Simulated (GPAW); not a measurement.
# Geometry or basis: what sets the conductance of 1,4-phenylene between two Pd chains

How well does 1,4-phenylene between two Pd chains conduct once its atoms have relaxed, and how much do cheaper levels lose?

Method: GPAW LCAO, PAW setups; relaxation of the junction within the symmetry of its start, lead ends held, in the first sound run; inputs show where later runs differ, in GPAW 26.7.0.

**1. The starting structure**

The cell holds 26 atoms: 16 Pd, 6 C and 4 H. Cell: a = 10.798 Å, b = 9.000 Å, c = 44.470 Å, α = 90.0°, β = 90.0°, γ = 90.0°. Regions: left lead, 8 atoms (8 Pd); channel, 10 atoms (6 C and 4 H); right lead, 8 atoms (8 Pd). Vacuum lies along a and b. The structure is stacked along c, and the current runs across the ab planes.

**2. Relaxing the atoms**

Transmission follows bond lengths closely, so the atoms between the held lead ends are relaxed first, within whatever symmetry the start has.

run.py

```python
import json
from ase import Atoms
from ase.constraints import FixAtoms
from ase.optimize import BFGS
from gpaw import GPAW, FermiDirac

device = Atoms(
    ['Pd', 'Pd', 'Pd', 'Pd', 'Pd', 'Pd', 'Pd', 'Pd', 'C', 'H', 'H', 'C', 'C', 'C', 'C', 'H', 'H', 'C', 'Pd', 'Pd', 'Pd', 'Pd', 'Pd', 'Pd', 'Pd', 'Pd'],
    positions=[
        [5.39909, 4.50000, 1.25000],
        [5.39909, 4.50000, 3.75000],
        [5.39909, 4.50000, 6.25000],
        [5.39909, 4.50000, 8.75000],
        [5.39909, 4.50000, 11.25000],
        [5.39909, 4.50000, 13.75000],
        [5.39909, 4.50000, 16.25000],
        [5.39909, 4.50000, 18.75000],
        [5.39909, 4.50000, 20.84000],
        [7.54818, 4.50000, 20.99405],
        [3.25000, 4.50000, 20.99405],
        [6.60705, 4.50000, 21.53741],
        [4.19114, 4.50000, 21.53741],
        [6.60705, 4.50000, 22.93224],
        [4.19114, 4.50000, 22.93224],
        [7.54818, 4.50000, 23.47560],
        [3.25000, 4.50000, 23.47560],
        [5.39909, 4.50000, 23.62965],
        [5.39909, 4.50000, 25.71965],
        [5.39909, 4.50000, 28.21965],
        [5.39909, 4.50000, 30.71965],
        [5.39909, 4.50000, 33.21965],
        [5.39909, 4.50000, 35.71965],
        [5.39909, 4.50000, 38.21965],
        [5.39909, 4.50000, 40.71965],
        [5.39909, 4.50000, 43.21965]],
    cell=[[10.79818, 0.0, 0.0], [0.0, 9.0, 0.0], [0.0, 0.0, 44.46965]],
    pbc=True)

device.set_constraint(FixAtoms([0, 1, 2, 3, 4, 5, 6, 19, 20, 21, 22, 23, 24, 25]))
device.calc = GPAW(mode='lcao', basis='dzp', xc='PBE', h=0.18,
                   kpts={'size': (1, 1, 2), 'gamma': True},
                   symmetry={'tolerance': 1e-3, 'extra_ids': [1, 1, 1, 1, 1, 1, 1, 0, 0, 0, 0, 0, 0, 0, 0, 0, 0, 0, 0, 1, 1, 1, 1, 1, 1, 1]},
                   occupations=FermiDirac(0.1), maxiter=250,
                   mixer=dict(beta=0.1, nmaxold=8, weight=100.0),
                   convergence=dict(density=0.0001), txt='relax.txt')
path = []
opt = BFGS(device, maxstep=0.15)
opt.attach(lambda: path.append((device.get_potential_energy(), device.positions.tolist(), device.get_forces().tolist())))
relaxed = bool(opt.run(fmax=0.05, steps=50))
json.dump(dict(relaxed=relaxed, path=path, positions=device.positions.tolist(), moments=device.get_magnetic_moments().tolist(),
               forces=device.get_forces(apply_constraint=False).tolist()), open('result.json', 'w'))
```

Command:

```bash
OMP_NUM_THREADS=1 OPENBLAS_NUM_THREADS=1 python run.py
```

Log:

```text
Step          Energy          fmax
BFGS:    0      -77.429614        1.496478
BFGS:    1      -77.567428        0.966012
BFGS:    2      -77.645687        0.541125
BFGS:    3      -77.655971        0.349314
BFGS:    4      -77.673262        0.228463
BFGS:    5      -77.678472        0.097377
BFGS:    6      -77.678800        0.027834
```

It took 23 min on 1 thread of Arm Neoverse V1, shared host; peak memory 2.6 GiB.

Step by step:

```
step  energy less that of the first step (eV)  largest force (eV/Å)
   1                                   0.0000                1.4965
   2                                  -0.1386                0.9660
   3                                  -0.2165                0.5411
   4                                  -0.2267                0.3493
   5                                  -0.2434                0.2285
   6                                  -0.2472                0.0974
   7                                  -0.2481                0.0278
```

The atoms that moved most (Å):

```
atom      dx     dy      dz  length
Pd19   0.000  0.000  -0.090   0.090
 Pd8   0.000  0.000   0.090   0.090
 H11  -0.045  0.000  -0.003   0.045
 H17  -0.045  0.000   0.003   0.045
 H10   0.045  0.000  -0.003   0.045
 H16   0.045  0.000   0.003   0.045
  C9   0.000  0.000  -0.023   0.023
 C18   0.000  0.000   0.023   0.023
```

The relaxed structure:

```cif
data_structure
_symmetry_space_group_name_H-M 'P 1'
_symmetry_Int_Tables_number 1
_cell_length_a 10.7982
_cell_length_b 9.0000
_cell_length_c 44.4697
_cell_angle_alpha 90.000
_cell_angle_beta 90.000
_cell_angle_gamma 90.000
_cell_volume 4321.72
loop_
_atom_site_label
_atom_site_type_symbol
_atom_site_fract_x
_atom_site_fract_y
_atom_site_fract_z
_atom_site_occupancy
Pd1 Pd 0.50000 0.50000 0.02811 1
Pd2 Pd 0.50000 0.50000 0.08433 1
Pd3 Pd 0.50000 0.50000 0.14055 1
Pd4 Pd 0.50000 0.50000 0.19676 1
Pd5 Pd 0.50000 0.50000 0.25298 1
Pd6 Pd 0.50000 0.50000 0.30920 1
Pd7 Pd 0.50000 0.50000 0.36542 1
Pd8 Pd 0.50000 0.50000 0.42366 1
C9 C 0.50000 0.50000 0.46811 1
H10 H 0.70320 0.50000 0.47203 1
H11 H 0.29680 0.50000 0.47203 1
C12 C 0.61311 0.50000 0.48402 1
C13 C 0.38689 0.50000 0.48402 1
C14 C 0.61311 0.50000 0.51598 1
C15 C 0.38689 0.50000 0.51598 1
H16 H 0.70320 0.50000 0.52797 1
H17 H 0.29680 0.50000 0.52797 1
C18 C 0.50000 0.50000 0.53189 1
Pd19 Pd 0.50000 0.50000 0.57634 1
Pd20 Pd 0.50000 0.50000 0.63458 1
Pd21 Pd 0.50000 0.50000 0.69080 1
Pd22 Pd 0.50000 0.50000 0.74702 1
Pd23 Pd 0.50000 0.50000 0.80324 1
Pd24 Pd 0.50000 0.50000 0.85945 1
Pd25 Pd 0.50000 0.50000 0.91567 1
Pd26 Pd 0.50000 0.50000 0.97189 1
```

The relaxation lowered the energy of the cell by 0.248 eV (energies extrapolated to zero smearing; the optimiser's log prints free energies). The largest force left on a free atom is 0.028 eV/Å.

**3. GPAW, dzp**

Localised orbitals split the wire into layers that couple to their neighbours alone, which is what the Green's function method needs; double zeta with polarisation is the usual level for numbers.

This step: GPAW LCAO, PAW setups; Landauer transmission from Green's functions with principal layers (ASE), zero bias (GPAW 26.7.0).

run.py

```python
import json
import numpy as np
from ase import Atoms
from ase.transport.calculators import TransportCalculator
from gpaw import GPAW, FermiDirac
from gpaw.lcao.tools import get_lcao_hamiltonian
from scipy.linalg import eigh

# The junction with lead layers at both ends, along the third cell vector
device = Atoms(
    ['Pd', 'Pd', 'Pd', 'Pd', 'Pd', 'Pd', 'Pd', 'Pd', 'C', 'H', 'H', 'C', 'C', 'C', 'C', 'H', 'H', 'C', 'Pd', 'Pd', 'Pd', 'Pd', 'Pd', 'Pd', 'Pd', 'Pd'],
    positions=[
        [5.39909, 4.50000, 1.25000],
        [5.39909, 4.50000, 3.75000],
        [5.39909, 4.50000, 6.25000],
        [5.39909, 4.50000, 8.75000],
        [5.39909, 4.50000, 11.25000],
        [5.39909, 4.50000, 13.75000],
        [5.39909, 4.50000, 16.25000],
        [5.39909, 4.50000, 18.83994],
        [5.39909, 4.50000, 20.81660],
        [7.59333, 4.50000, 20.99084],
        [3.20485, 4.50000, 20.99084],
        [6.62052, 4.50000, 21.52442],
        [4.17767, 4.50000, 21.52442],
        [6.62052, 4.50000, 22.94523],
        [4.17767, 4.50000, 22.94523],
        [7.59333, 4.50000, 23.47881],
        [3.20485, 4.50000, 23.47881],
        [5.39909, 4.50000, 23.65305],
        [5.39909, 4.50000, 25.62971],
        [5.39909, 4.50000, 28.21965],
        [5.39909, 4.50000, 30.71965],
        [5.39909, 4.50000, 33.21965],
        [5.39909, 4.50000, 35.71965],
        [5.39909, 4.50000, 38.21965],
        [5.39909, 4.50000, 40.71965],
        [5.39909, 4.50000, 43.21965]],
    cell=[[10.79818, 0.0, 0.0], [0.0, 9.0, 0.0], [0.0, 0.0, 44.46965]],
    pbc=True)

# One principal layer of the lead: the first 5 atoms of the device
lead = Atoms(
    ['Pd', 'Pd', 'Pd', 'Pd', 'Pd'],
    positions=[
        [5.39909, 4.50000, 1.25000],
        [5.39909, 4.50000, 3.75000],
        [5.39909, 4.50000, 6.25000],
        [5.39909, 4.50000, 8.75000],
        [5.39909, 4.50000, 11.25000]],
    cell=[[10.79818, 0.0, 0.0], [0.0, 9.0, 0.0], [0.0, 0.0, 12.5]],
    pbc=True)

settings = dict(mode='lcao', basis='dzp', xc='PBE', h=0.2,
                occupations=FermiDirac(0.1), maxiter=250,
                mixer=dict(beta=0.1, nmaxold=8, weight=100.0),
                convergence=dict(density=0.0001))
energies = np.arange(-2, 2 + 1e-9, 0.025)
eta = 0.0001
n1, n2 = 1, 1
# k and -k transmit alike, so half of the mesh across the current serves
mesh = [(i, j) for i in range(n1) for j in range(n2) if (i, j) <= (-i % n1, -j % n2)]
weights = np.array([1 if (i, j) == (-i % n1, -j % n2) else 2 for i, j in mesh]) / (n1 * n2)

# [... helper functions left out ...]
fermi_lead = ground_state(lead, (1, 1, 9), 'lead.txt')
fermi_device = ground_state(device, (1, 1, 2), 'device.txt')
# [... loop over the mesh left out, but for ...]
        # Shift the lead onto the potential of the device's first layer
        shift = ((H[:, 0, 0] - H0[:, 0, 0]) / S0[0, 0]).real.mean()
# [...]
kT = 8.617333e-5 * 300
bias = [0.1, 0.2, 0.5, 1.0, 1.5, 2.0]
# [... integrals and printing left out ...]
```

Log:

```text
basis functions: device 530, principal layer 135
Fermi level: lead -4.1920 eV, device -4.0811 eV; lead shifted by -0.0006 eV
largest coupling past the next layer 1.07e-04 eV, largest misfit of the first layer 0.070 eV
  E-E_F (eV)   T (one spin)  [channel counts left out]
    -2.000    9.6561e-01
    -1.975    9.8834e-01
    -1.950    1.0055e+00
    -1.925    1.0181e+00
    -1.900    1.0275e+00
    -1.875    1.0338e+00
    -1.850    1.0383e+00
    -1.825    1.0415e+00
    -1.800    1.0437e+00
    -1.775    1.0451e+00
    -1.750    1.0461e+00
    -1.725    1.0467e+00
    -1.700    1.0470e+00
    -1.675    1.0470e+00
    -1.650    1.0467e+00
    -1.625    1.0461e+00
[...]
1.825    7.9850e-04
     1.850    6.8143e-04
     1.875    5.7661e-04
     1.900    4.8310e-04
     1.925    4.0006e-04
     1.950    3.2672e-04
     1.975    2.6239e-04
     2.000    2.0644e-04
conductance at 300 K: 1.2751 G0 a cell; thermopower 9.01 uV/K
current from the zero-bias T(E) at 0.1 V: 9.8036 uA
current from the zero-bias T(E) at 0.2 V: 19.185 uA
current from the zero-bias T(E) at 0.5 V: 45.464 uA
current from the zero-bias T(E) at 1.0 V: 84.442 uA
current from the zero-bias T(E) at 1.5 V: 111.21 uA
current from the zero-bias T(E) at 2.0 V: 135.71 uA
```

Wall time 6.3 min (1 thread); peak memory 2 GiB.

This step gave:

```
conductance                                    : 1.275 G₀
largest coupling past the next principal layer : 1.07e-4 eV
largest misfit of the first principal layer    : 0.07042 eV
shift that aligns the lead                     : -5.53e-4 eV
basis functions of the junction                : 530
basis functions of a principal layer           : 135
transmission at the Fermi level (one spin)     : 1.302
```

One spin. The transmission, zone mean by energy, zero at the Fermi level:

```
energy (eV)  transmission, zone mean
     -2.000                    0.966
     -1.900                     1.03
     -1.800                     1.04
     -1.700                     1.05
     -1.600                     1.05
     -1.500                     1.04
     -1.400                     1.02
     -1.300                    0.988
     -1.200                    0.956
     -1.100                    0.934
     -1.000                    0.940
     -0.925                     2.04
     -0.900                     1.24
     -0.800                     1.05
     -0.700                     1.08
     -0.600                     1.04
     -0.500                     1.00
     -0.400                     1.15
     -0.300                     1.27
     -0.200                     1.34
     -0.100                     1.35
      0.000                     1.30
      0.100                    0.988
      0.200                    0.929
      0.250                    0.948
      0.300                    0.942
      0.400                    0.844
      0.500                    0.604
      0.600                    0.348
      0.700                    0.187
      0.800                    0.103
      0.900                   0.0597
      1.000                   0.0363
      1.100                   0.0228
      1.200                   0.0147
      1.300                  0.00962
      1.400                  0.00631
      1.500                  0.00410
      1.600                  0.00262
      1.700                  0.00161
      1.800                   9.3e-4
      1.900                   4.8e-4
      2.000                   2.1e-4
```

Not self-consistent under bias; the bias window is split evenly. The current through one cell, from the zero-bias transmission by bias:

```
bias (V)  current through one cell, from the zero-bias transmission (μA)
   0.100                                                            9.80
   0.200                                                            19.2
   0.500                                                            45.5
   1.000                                                            84.4
   1.500                                                             111
   2.000                                                             136
```

Transmission of the three most open eigenchannels against energy, zero at the Fermi level:

```
energy (eV)  channel 1  channel 2  channel 3
     -2.000      0.893     0.0720     6.4e-4
     -1.900      0.963     0.0635    0.00131
     -1.800      0.986     0.0561    0.00203
     -1.700      0.994     0.0497    0.00282
     -1.600      0.997     0.0442    0.00374
     -1.500      0.992     0.0395    0.00475
     -1.400      0.976     0.0356    0.00569
     -1.300      0.949     0.0324    0.00629
     -1.200      0.920     0.0296    0.00632
     -1.100      0.901     0.0266    0.00578
     -1.000      0.905     0.0273    0.00490
     -0.900      0.932      0.209     0.0882
     -0.800      0.972     0.0576     0.0162
     -0.700      0.997     0.0652     0.0155
     -0.600      0.971     0.0672    0.00238
     -0.500      0.885      0.113    0.00214
     -0.400      0.773      0.380    0.00205
     -0.300      0.680      0.592    0.00211
     -0.200      0.701      0.632    0.00232
     -0.100      0.739      0.609    0.00250
      0.000      0.757      0.542    0.00209
      0.100      0.773      0.215     5.3e-4
      0.200      0.929     9.2e-9    1.5e-11
      0.300      0.942     9.4e-9          0
      0.400      0.844     9.5e-9          0
      0.500      0.604     9.7e-9          0
      0.600      0.348     9.9e-9          0
      0.700      0.187     1.0e-8          0
      0.800      0.103     1.0e-8          0
      0.900     0.0597     1.0e-8          0
      1.000     0.0363     1.1e-8          0
      1.100     0.0228     1.1e-8          0
      1.200     0.0147     1.1e-8          0
      1.300    0.00962     1.1e-8          0
      1.400    0.00631     1.1e-8          0
      1.500    0.00410     1.1e-8          0
      1.600    0.00262     1.2e-8          0
      1.700    0.00161     1.2e-8          0
      1.800     9.3e-4     1.2e-8          0
      1.900     4.8e-4     1.2e-8          0
      2.000     2.1e-4     1.2e-8          0
```

Couplings past the next layer reach 1.1e-4 eV, small enough to drop; the matrix elements of the cell's first layer differ from the bulk lead's by up to 0.070 eV. That layer keeps its own values in the calculation, and only beyond it is the lead taken as perfect. The Fermi levels of lead and junction count from different zeros of potential, one for each periodic cell; with both set to zero, the small remaining shift is what aligns them. By hand: G = 1.275 × 77.48 μS = 98.8 μS, a resistance of 10.1 kΩ; at 0.1 V a linear junction would pass 9.88 μA, and the integral over the bias window gives 9.80 μA.

**4. GPAW, szp: basis = "szp(dzp)"**

One radial function a shell plus polarisation makes the matrices smaller; the question is what that costs.

run.py: that of step 3 with these lines changed.

```diff
@@ -53,3 +53,3 @@
 
-settings = dict(mode='lcao', basis='dzp', xc='PBE', h=0.2,
+settings = dict(mode='lcao', basis='szp(dzp)', xc='PBE', h=0.2,
                 occupations=FermiDirac(0.1), maxiter=250,
```

Log:

```text
basis functions: device 310, principal layer 75
Fermi level: lead -4.3540 eV, device -4.3685 eV; lead shifted by 0.0004 eV
largest coupling past the next layer 1.09e-04 eV, largest misfit of the first layer 0.060 eV
  E-E_F (eV)   T (one spin)  [channel counts left out]
    -2.000    1.0097e+00
    -1.975    1.0014e+00
    -1.950    9.9453e-01
    -1.925    9.8909e-01
    -1.900    9.8488e-01
    -1.875    9.8175e-01
    -1.850    9.7938e-01
    -1.825    9.7752e-01
    -1.800    9.7592e-01
    -1.775    9.7437e-01
    -1.750    9.7268e-01
    -1.725    9.7072e-01
    -1.700    9.6836e-01
    -1.675    9.6551e-01
    -1.650    9.6211e-01
    -1.625    9.5812e-01
[...]
1.825    3.2113e-04
     1.850    2.8124e-04
     1.875    2.4495e-04
     1.900    2.1203e-04
     1.925    1.8222e-04
     1.950    1.5532e-04
     1.975    1.3113e-04
     2.000    1.0947e-04
conductance at 300 K: 1.0753 G0 a cell; thermopower 7.95 uV/K
current from the zero-bias T(E) at 0.1 V: 8.3256 uA
current from the zero-bias T(E) at 0.2 V: 16.642 uA
current from the zero-bias T(E) at 0.5 V: 40.82 uA
current from the zero-bias T(E) at 1.0 V: 65.689 uA
current from the zero-bias T(E) at 1.5 V: 82.862 uA
current from the zero-bias T(E) at 2.0 V: 102.81 uA
```

Wall time 3.4 min (1 thread); peak memory 1.9 GiB.

Numbers from this step:

| Property | Result |
| --- | --- |
| conductance | 1.075 G₀ |
| largest coupling past the next principal layer | 1.09e-4 eV |
| largest misfit of the first principal layer | 0.05979 eV |
| shift that aligns the lead | 4.00e-4 eV |
| basis functions of the junction | 310 |
| basis functions of a principal layer | 75 |
| transmission at the Fermi level (one spin) | 1.084 |

One spin. Transmission, zone mean against energy, zero at the Fermi level:

energy (eV), transmission, zone mean and a bar:
```
   -2.000       1.01 ################
   -1.800       0.98 ###############
   -1.600       0.95 ###############
   -1.400       0.90 ##############
   -1.200       0.86 ##############
   -1.150       1.91 ##############################
   -1.000       0.97 ###############
   -0.800       1.02 ################
   -0.600       0.73 ############
   -0.400       0.55 #########
   -0.200       1.10 #################
   -0.100       1.17 ##################
    0.000       1.08 #################
    0.200       1.00 ################
    0.400       0.53 ########
    0.600       0.10 ##
    0.800       0.03 
    1.000       0.01 
    1.200       0.00 
    1.400       0.00 
    1.600       0.00 
    1.800       0.00 
    2.000       0.00
```

Not self-consistent under bias; the bias window is split evenly. Current through one cell, from the zero-bias transmission against bias:

```
bias (V)  current through one cell, from the zero-bias transmission (μA)
   0.100                                                            8.33
   0.200                                                            16.6
   0.500                                                            40.8
   1.000                                                            65.7
   1.500                                                            82.9
   2.000                                                             103
```

Table of transmission of the three most open eigenchannels by energy, zero at the Fermi level:

```
energy (eV)  channel 1  channel 2  channel 3
     -2.000      0.965     0.0391    0.00596
     -1.900      0.944     0.0357    0.00523
     -1.800      0.938     0.0326    0.00495
     -1.700      0.934     0.0298    0.00499
     -1.600      0.921     0.0273    0.00515
     -1.500      0.899     0.0251    0.00519
     -1.400      0.872     0.0231    0.00492
     -1.300      0.851     0.0205    0.00432
     -1.200      0.849    0.00813    0.00355
     -1.100      0.875     0.0398    0.00439
     -1.000      0.931     0.0340    0.00218
     -0.900      0.987     0.0410    0.00498
     -0.800      0.982     0.0394    0.00137
     -0.700      0.863     0.0441    0.00114
     -0.600      0.672     0.0583     9.9e-4
     -0.500      0.499     0.0863     9.0e-4
     -0.400      0.384      0.161     8.8e-4
     -0.300      0.419      0.323     9.3e-4
     -0.200      0.805      0.297    0.00102
     -0.100      0.901      0.267    0.00102
      0.000      0.947      0.136     5.0e-4
      0.100      0.987    6.1e-10    4.1e-11
      0.200      0.996    6.1e-10          0
      0.300      0.894    6.1e-10          0
      0.400      0.532    6.2e-10          0
      0.500      0.232    6.2e-10          0
      0.600      0.101    6.2e-10          0
      0.700     0.0494    6.2e-10          0
      0.800     0.0268    6.2e-10          0
      0.900     0.0158    6.0e-10          0
      1.000    0.00986    5.9e-10          0
      1.100    0.00642    5.6e-10          0
      1.200    0.00429    5.2e-10          0
      1.300    0.00291    4.7e-10          0
      1.400    0.00198    4.0e-10          0
      1.500    0.00135    3.1e-10          0
      1.600     9.0e-4    2.1e-10          0
      1.700     5.9e-4    9.7e-11          0
      1.800     3.6e-4    9.0e-12          0
      1.900     2.1e-4    5.9e-11          0
      2.000     1.1e-4    6.8e-10          0
```

The conductance, 1.08 G₀, lies 16 % below that of the dzp run.

(Continued in part 2 of 2.)

[Logs are printed without paths, hosts, clocks, repeated set-up lines and the standing remarks that a program may print on its own settings, such as how far it seeks lower states.]

[Hosts, paths, dates, database ids (printed as entryN), source tags and the programs' standing remarks are cut or masked in the printed files.]
